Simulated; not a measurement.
# Quasiparticle gap of SbAs (honeycomb multilayer), part 2 of 2

Aim: the quasiparticle gap of SbAs (honeycomb multilayer), starting from PBE.

PBE, then G0W0 on it, plane waves, PAW. Known limits of the many-body steps: not at the basis limit; coarse mesh for a sheet; no spin-orbit coupling.

So far. Step 3 (The PBE band structure): The gap is indirect, with the least direct gap 0.43 eV higher.

### 4. The quasiparticle correction

Now the one-shot GW correction: screening in the RPA, then the self-energy of the levels asked for. This step takes PAW set soft_1 files.

This step: G0W0 on PBE, plane waves, PAW; PAW set soft_1.

The input, input.yaml:

```yaml
crystal:
  lattice:
    - [3.8319398262, 0.0, 0.0]
    - [-1.9159699131, 3.3185572352, 0.0]
    - [0.0, 0.0, 37.0]
  atoms:
    - { symbol: As, position: [0.3333333333, 0.6666666667, 0.4474723202] }
    - { symbol: Sb, position: [0.6666666667, 0.3333333333, 0.4064877876] }
    - { symbol: As, position: [0.6666666667, 0.3333333333, 0.5935122124] }
    - { symbol: Sb, position: [0.3333333333, 0.6666666667, 0.5525328029] }
  periodic: [true, true, false]
kpoints:
  mp_grid: { grid: [6, 6, 1] }
hamiltonian:
  xc: pbe
  pseudopotentials: { kind: paw, paw: { folder: soft_1 } }
scf:
  occupations: { method: fixed }
  convergence: { dr2_threshold: 1.0e-10 }
gw:
  n_empty_bands: 559
  ecut_chi: 65.0
  qp_bands: [v2, c2]
  qp_kpoints: band_edges
  screening: { model: contour_deformation }
```

Command:

```bash
$ dft run input.yaml --threads 4 --pin off --max-ram 17510MiB --backend cpu --events-out ev --progress --plain --runs-dir out
```

Numbers of over 12 decimals in the logs are rounded to 6 here.

The log of the run:

```text
[...]
Crystal: 4 atoms, lattice volume = 470.511 Å³
Basis set: ecut = 420 eV, 9147 PW (Γ)
Bands: 36, of which v1, the nominal top of the filled ones, is band 30 counted from 1 (29 counted from 0)
Symmetry: 6 space group operations
[...]
k-points: 7 of 36 (time reversal used)
[...]
SCF iter  15: F=-22681.185622 eV  HF=-22681.185622 eV  |F-HF|=2.11e-10  |Δ(HF+E_count)|=  6.91e-11  Δρ=3.43e-8  dr2=2.20e-11  ethr=1.00e-12  ⟨swp⟩=16.0  Hψ=1313  notcnv=0
SCF 1 converged in 15 iterations: F = -22681.185622 eV  dr2 = 2.20e-11
[...]
G₀W₀ screening: q 1/7
[... further progress lines ...]
SCF converged after 15 iterations
Free energy (F): -22681.185622 eV
[...]
Internal energy: -22681.185622 eV  (E = F + TS)
E sigma→0 (E₀):  -22681.185622 eV
Fermi energy:    -4.972510 eV
[...]
--- Band table (eV; the first three rows and the last of 7) ---
  k-point 0: bands = [... 26 lower, -5.1841, -5.1627, -4.9725, -4.9725, -3.4259, -2.9185, -1.8657, -1.8657, ... 2 higher]
  k-point 1: bands = [... 26 lower, -6.1036, -5.7685, -5.5581, -5.0550, -3.1269, -2.7900, -1.5740 (-1.5740°), -1.3855 (-1.3855°), ... 2 higher]
  k-point 2: bands = [... 26 lower, -6.5629, -6.3536, -6.2529, -5.6005, -3.9214, -3.3262, -1.9004, -1.2488, ... 2 higher]
  k-point 6: bands = [... 26 lower, -7.5006, -7.1107, -6.9029, -6.5619, -3.7079, -3.1988, -1.6622, -1.5318, ... 2 higher]
  ° read free of the cell's end (the report's vacuum.weakly_bound_levels)
--- G₀W₀: contour deformation, 7 samples at zero and on the imaginary axis and 1 off it, 36 q-points, 559 empty bands' worth ---
  eigenvalues of the whole cell's RPA ε∞ on this k-mesh (on a slab, of 1 + 4πα/V) = 1.2288, 5.1885, 5.1885; static W/v taken at q = 0 is 0.372642
  gw.qp_kpoints: band_edges: 6 of 7 stored k-points solved, in 1 pass; an edge of the gap read off the rows below is read off those points alone
    valence top: of the k-points left out ik 5 came nearest to being solved in a further pass, in band 30 (counted from 1, as in the quasiparticle table): it holds the edge there only if its correction is more favourable than any solved in that band by at least 1.042 eV; those differ by 0.121 eV
    conduction bottom: of the k-points left out ik 5 came nearest to being solved in a further pass, in band 31 (counted from 1, as in the quasiparticle table): it holds the edge there only if its correction is more favourable than any solved in that band by at least 0.751 eV; those differ by 0.228 eV
    ik  band        ε_KS         Σx   Σc(E_QP)       V_xc       Z   E_QP_lin       E_QP  E_QP is
     0    29     -4.9725   -15.6636     0.9015   -14.4369  0.7301    -5.3005    -5.2977  root
     0    30     -4.9725   -15.6636     0.9015   -14.4369  0.7301    -5.3005    -5.2977  root
     0    31     -3.4259    -9.4110    -3.3005   -13.1632  0.7506    -2.9684    -2.9741  root
     0    32     -2.9185    -9.6439    -3.5200   -13.6602  0.7414    -2.4140    -2.4222  root
     1    29     -5.5581   -15.4726     1.0952   -14.0149  0.7247    -5.9247    -5.9205  root
     1    30     -5.0550   -14.0114     1.0057   -12.5697  0.7242    -5.4966    -5.4909  root
     1    31     -3.1269    -8.8138    -3.2978   -12.4969  0.7383    -2.7369    -2.7417  root
     1    32     -2.7900    -8.7585    -3.4098   -12.5695  0.7345    -2.3831    -2.3887  root
     2    29     -6.2529   -14.4456     1.4932   -12.4770  0.7083    -6.7392    -6.7283  root
     2    30     -5.6005   -14.5982     1.0712   -13.1345  0.7190    -5.9985    -5.9931  root
     2    31     -3.9214    -7.9297    -2.9615   -11.1387  0.7465    -3.6724    -3.6739  root
     2    32     -3.3262    -8.2917    -3.1293   -11.7176  0.7371    -3.0268    -3.0296  root
     3    29     -6.6623   -15.5067     1.6002   -13.4815  0.7107    -7.0945    -7.0873  root
     3    30     -6.3736   -14.3535     1.4144   -12.4931  0.7047    -6.8282    -6.8195  root
     3    31     -3.5215    -8.2835    -3.2154   -11.8013  0.7415    -3.2164    -3.2190  root
     3    32     -3.2024    -8.0926    -3.2270   -11.6054  0.7357    -2.9140    -2.9166  root
     4    29     -6.0008   -14.1391     1.4288   -12.2234  0.6991    -6.4926    -6.4877  root
     4    30     -5.1731   -14.6988     1.0345   -13.2617  0.7230    -5.5804    -5.5756  root
     4    31     -2.8813    -8.2119    -3.2020   -11.7165  0.7350    -2.5757    -2.5787  root
     4    32     -2.4084    -8.4854    -3.3986   -12.2461  0.7237    -2.0412    -2.0463  root
     6    29     -6.9029   -14.9523     1.7399   -12.7367  0.6937    -7.3855    -7.3786  root
     6    30     -6.5619   -14.9830     1.5490   -12.9947  0.7047    -7.0083    -7.0012  root
     6    31     -3.7079    -7.1414    -3.0446   -10.4093  0.7411    -3.4832    -3.4845  root
     6    32     -3.1988    -7.5360    -3.2071   -11.0259  0.7322    -2.9132    -2.9159  root
```

Elapsed: 17 min, on 4 threads of Arm Neoverse N1, shared host; peak memory 7.1 GiB.

This step gave:

```
bands summed                                 : 589
plane waves in the screening matrix          : 595
q-points in the mesh                         : 36
G0W0 gap on the mesh                         : 1.624 eV
k of the valence top                         : 0, 0, 0
k of the conduction bottom                   : 0, 0.3333, 0
starting gap on the mesh                     : 1.051 eV
Z at the valence top                         : 0.7301
Z at the conduction bottom                   : 0.7465
least direct G0W0 gap on the computed points : 2.319 eV
```

The gap on the mesh goes from 1.05 eV to 1.62 eV, a correction of +0.57 eV. Between the two edge states, bare exchange in place of the xc potential would open the gap by 4.44 eV, and correlation takes back 3.86 eV.

Limits: finite bands, cutoff and mesh; coarse mesh for a sheet; no spin-orbit coupling. v1 is the top filled band, c1 the lowest empty one. The levels before and after the correction (eV, zero at the valence-band top of each column):

```csv
,conduction bottom,valence top
Kohn-Sham,1.05,0.00
G0W0,1.62,0.00
```

```csv
,level,occupation,energy (eV)
Kohn-Sham,Γ v2-v1,2,0.000
Kohn-Sham,Γ c1,0,1.547
Kohn-Sham,Γ c2,0,2.054
Kohn-Sham,(0 0.333 0) v2,2,-1.280
Kohn-Sham,(0 0.333 0) v1,2,-0.628
Kohn-Sham,(0 0.333 0) c1,0,1.051
Kohn-Sham,(0 0.333 0) c2,0,1.646
G0W0,Γ v2-v1,2,0.000
G0W0,Γ c1,0,2.324
G0W0,Γ c2,0,2.875
G0W0,(0 0.333 0) v2,2,-1.431
G0W0,(0 0.333 0) v1,2,-0.695
G0W0,(0 0.333 0) c1,0,1.624
G0W0,(0 0.333 0) c2,0,2.268
```

How the two edges are built up, in eV (the quasiparticle level is the starting level plus Σx plus Σc less Vxc):

```csv
run,edge,start,Σx,Σc,Vxc,Z,QP
G0W0,valence top,-4.97,-15.66,0.90,-14.44,0.73,-5.30
G0W0,conduction bottom,-3.92,-7.93,-2.96,-11.14,0.75,-3.67
```

### 5. What spin-orbit coupling does to the gap

Spin-orbit coupling can split or shift the edges; a non-collinear run measures by how much.

This step: DFT, PBE with spin-orbit coupling, plane waves, PAW; PAW set soft_1.

The input, input.yaml:

```yaml
crystal:
  lattice:
    - [3.8319398262, 0.0, 0.0]
    - [-1.9159699131, 3.3185572352, 0.0]
    - [0.0, 0.0, 37.0]
  atoms:
    - { symbol: As, position: [0.3333333333, 0.6666666667, 0.4474723202] }
    - { symbol: Sb, position: [0.6666666667, 0.3333333333, 0.4064877876] }
    - { symbol: As, position: [0.6666666667, 0.3333333333, 0.5935122124] }
    - { symbol: Sb, position: [0.3333333333, 0.6666666667, 0.5525328029] }
  periodic: [true, true, false]
kpoints:
  mp_grid: { grid: [6, 6, 1] }
  band_path:
    path:
      - [0.0, 0.0, 0.0]
      - [0.5, 0.0, 0.0]
      - [0.3333333333, 0.3333333333, 0.0]
      - [0.0, 0.3333333333, 0.0]
      - [0.25, 0.0, 0.0]
    npoints: 1
hamiltonian:
  xc: pbe
  pseudopotentials: { kind: paw_fr, paw: { folder: soft_1 } }
scf:
  occupations: { method: fermi_dirac, width: 0.02 }
  n_extra_bands: 10
magnetization:
  noncollinear: true
  spin_orbit: true
output:
  eigenvalues: true
  forces: true
  stress: true
```

The log of the run:

```text
[...]
non-collinear run that drives no moment, with spin-orbit: no starting moment large enough to seed its density (crystal.atoms[].spin), no starting occupations that ask for one, no magnetisation constraint and no magnetic field, so the semilocal B_xc is pinned to zero
Crystal: 4 atoms, lattice volume = 470.511 Å³
Basis set: ecut = 420 eV, 9147 PW (Γ), exchange–correlation on 54×54×500 points (8 copies of the dense FFT grid, shifted against one another)
Bands: 70, of which v1, the nominal top of the filled ones, is band 60 counted from 1 (59 counted from 0)
Symmetry: 6 space group operations + 6 with time reversal
[...]
k-points: 7 of 36 (time reversal used)
Projection manifold: j_resolved (fully-relativistic pseudo-atomic orbitals)
[...]
SCF iter   1: F=—  HF=-22686.467186 eV  |F-HF|=—  |Δ(HF+E_count)|=         —  Δρ=1.24e-2  dr2=1.50e0  dr2_m=0.00e0 (ungated)  ethr=2.43e-3  |M|=0.00e0 ∫|m|=0.00e0 μB  |m|>n=0.0e0 m-floor=0.0e0 τ_xc=0.0e0  β_m=0.30  ⟨swp⟩=1.3  Hψ=3159  notcnv=0
[...]
spin=Noncollinear: Resta preconditioning applied to the charge; magnetization (m_x, m_y, m_z) channels mix plain (no charge-response kernel on spin).
SCF iter   2: F=—  HF=-22686.333322 eV  |F-HF|=—  |Δ(HF+E_count)|=   1.34e-1  Δρ=8.08e-3  dr2=6.48e-1  dr2_m=0.00e0 (ungated)  ethr=2.43e-3  |M|=0.00e0 ∫|m|=0.00e0 μB  |m|>n=0.0e0 m-floor=0.0e0 τ_xc=0.0e0  β_m=0.30  ⟨swp⟩=3.6  Hψ=1257  notcnv=0  defer=22
[...]
SCF iter  10: F=-22686.255880 eV  HF=-22686.255880 eV  |F-HF|=1.81e-8  |Δ(HF+E_count)|=   5.62e-7  Δρ=1.54e-6  dr2=1.49e-8  dr2_m=0.00e0 (ungated)  ethr=1.67e-10  |M|=0.00e0 ∫|m|=0.00e0 μB  |m|>n=0.0e0 m-floor=0.0e0 τ_xc=0.0e0  ⟨swp⟩=17.1  Hψ=3044  notcnv=0
SCF 1 converged in 10 iterations: F = -22686.255880 eV  dr2 = 1.49e-8
[...]
SCF converged after 10 iterations
Magnetization: |M| = 0.0000 μB,  M = (+0.0000, +0.0000, +0.0000) μB
Absolute magnetization: 0.0000 μB (∫|m|)
  site 0: m = (+0.0000, +0.0000, +0.0000) μB, |m| = 0.0000 μB  (R = 1.11 Å)
  site 1: m = (+0.0000, +0.0000, +0.0000) μB, |m| = 0.0000 μB  (R = 1.11 Å)
  site 2: m = (+0.0000, +0.0000, +0.0000) μB, |m| = 0.0000 μB  (R = 1.11 Å)
  site 3: m = (+0.0000, +0.0000, +0.0000) μB, |m| = 0.0000 μB  (R = 1.11 Å)
Free energy (F): -22686.255880 eV
[...]
Internal energy: -22686.255880 eV  (E = F + TS)
E sigma→0 (E₀):  -22686.255880 eV
Fermi energy:    -4.385939 eV
[...]
--- Forces (eV/Å), atoms counted from 1 ---
  atom   1  As     0.00000000     0.00000000    -0.04986942
  atom   2  Sb     0.00000000     0.00000000    -0.06756966
  atom   3  As     0.00000000     0.00000000     0.05166053
  atom   4  Sb     0.00000000     0.00000000     0.06577733
  max |Σ_I F_I| component: 1.23e-6 eV/Å
--- 2D stress c σ (N/m, compression-positive) ---
        1.435097       0.000000       0.000000
        0.000000       1.435097       0.000000
        0.000000       0.000000       0.000000
  P = ½ c Tr σ = 1.4351 N/m
--- Band table (eV; the first three rows and the last of 7) ---
  k-point 0: bands = [... 56 lower, -4.9709, -4.9709, -4.8032, -4.8032, -3.4441, -3.4441, -2.9622, -2.9622, ... 6 higher]
  k-point 1: bands = [... 56 lower, -5.5596, -5.5586, -5.0443, -5.0007, -3.1569, -3.1260, -2.8327, -2.7919, ... 6 higher]
  k-point 2: bands = [... 56 lower, -6.1890, -6.1621, -5.6188, -5.5419, -3.9455, -3.8894, -3.3650, -3.2917, ... 6 higher]
  k-point 6: bands = [... 56 lower, -6.9505, -6.8547, -6.6021, -6.5106, -3.7282, -3.6827, -3.2188, -3.1769, ... 6 higher]
  ° read free of the cell's end (the report's vacuum.weakly_bound_levels)
```

Wall time 53 s (4 threads); peak memory 2.5 GiB.

Numbers from this step:

* gap: 0.8578 eV
* valence top at: Γ
* conduction bottom at: k = (0.000, 0.333, 0.000)
* least direct gap: 1.359 eV
* cell height: 37 Å
* thickness between outer atoms: 6.920 Å
* ionisation potential (top face): 5.069 eV
* electron affinity (top face): 4.211 eV

The gap stands −0.19 eV against PBE.

With spin-orbit coupling the PBE gap goes from 1.051 eV to 0.858 eV, a change of −0.193 eV, read at the same corners and edge points and on the mesh. Added to the G0W0 gap, 1.624 eV, it gives 1.430 eV.

### 6. Outcome

```yaml
pbe_gap: 1.05 eV, indirect
g0w0_gap_on_the_mesh: 1.62 eV, from k = Γ to k = (0.000, 0.333, 0.000)
with_the_spin_orbit_change: 1.43 eV
gw_settings: 6×6×1 mesh, 559 empty bands, screening to 65 eV, PAW set soft_1 files
known_limits: not at the basis limit; coarse mesh for a sheet
```

In words: G0W0 changes the gap by +0.57 eV, from 1.05 eV to 1.62 eV on the mesh: the valence edge shifts by −0.33 eV and the conduction edge by +0.25 eV on the run's own scale; in a sheet such absolute shifts are far from their band limit. Z is 0.73 and 0.75 at the edges, as usual for well-defined quasiparticles. The GW step took 17 min, about 61 times the 17 s of the PBE step. The run is at finite bands, cutoff and mesh; with a second rung (260 bands and 36 eV gave 1.46 eV, 589 bands and 65 eV 1.62 eV), a line in one over the bands estimates the limit at 1.76 eV on this mesh. The mesh in the plane is coarse for a sheet; gap and any exciton binding can still move on denser ones.

[Paths, hosts, dates, memory and timing lines, banners, echoed tables and standing remarks are left out of the program output.]

[Logs are printed without paths, hosts, clocks, repeated set-up lines and the standing remarks that a program may print on its own settings, such as how far it seeks lower states.]

[Runs of the session that timed out or met a known fault of the program may be left out.]

[Cells called generated may have been cut or substituted from an entry of the Crystallography Open Database or the Materials Project.]

[Hosts, paths, dates, database ids (printed as entryN), source tags and the programs' standing remarks are cut or masked in the printed files.]
